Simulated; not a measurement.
Two G0W0 runs on Ge3H (hydrogen-terminated (001) film, symmetric dihydride, 12 layers).

The cell holds 16 atoms: 12 Ge and 4 H. Cell: a = 4.001 Å, b = 4.001 Å, c = 57.900 Å, α = 90.0°, β = 90.0°, γ = 90.0°. It derives from Ge. Vacuum lies along c.

```
Ge H
1.0
     4.00081    0.00000    0.00000
     0.00000    4.00081    0.00000
     0.00000    0.00000   57.90000
Ge H
12 4
Direct
  0.00000 0.00000 0.36617
  0.00000 0.50000 0.39006
  0.50000 0.50000 0.41446
  0.50000 0.00000 0.43885
  0.00000 0.00000 0.46330
  0.00000 0.50000 0.48777
  0.50000 0.50000 0.51223
  0.50000 0.00000 0.53670
  0.00000 0.00000 0.56115
  0.00000 0.50000 0.58554
  0.50000 0.50000 0.60994
  0.50000 0.00000 0.63383
  0.30483 0.00000 0.35002
  0.69517 0.00000 0.35002
  0.19517 0.00000 0.64998
  0.80483 0.00000 0.64998
```

The structure was relaxed with PBEsol (ions only). The runs that relaxed it are not among those shown.

The first (start PBEsol, 4×4×1 mesh, 1366 empty bands, screening to 75 eV, PAW set soft_1 files; 1 × NVIDIA H100 80GB HBM3 (shared by 6 runs) with 3 threads of AMD EPYC 7R13 (Zen 3), shared host) gave, on its mesh: starting gap 0.65 eV, G0W0 gap 1.10 eV, mean of 1 + 4πα/V (set by the cell height) 11.47, 2.2 min.

The second gave: starting gap 0.65 eV, G0W0 gap 0.96 eV, mean of 1 + 4πα/V (set by the cell height) 11.76, 59 s.

**Question.** What was changed in the input? Choose among start, files, mesh, bands and cutoff, frequency model or another key.

Changed: empty bands from 1366 to 552 and screening cutoff (eV) from 75.0 to 41. The starting gap stayed, which rules out the functional and points to the GW step. Other changes could give like numbers; this is the one that was made.

Limits: not at the basis limit; coarse mesh for a sheet; no spin-orbit coupling.

[Paths, hosts, dates, memory and timing lines, banners, echoed tables and standing remarks are left out of the program output.]

[Logs are printed without paths, hosts, clocks, repeated set-up lines and the standing remarks that a program may print on its own settings, such as how far it seeks lower states.]

[Runs of the session that timed out or met a known fault of the program may be left out.]

[Cells called generated may have been cut or substituted from an entry of the Crystallography Open Database or the Materials Project.]

[Hosts, paths, dates, database ids (printed as entryN), source tags and the programs' standing remarks are cut or masked in the printed files.]
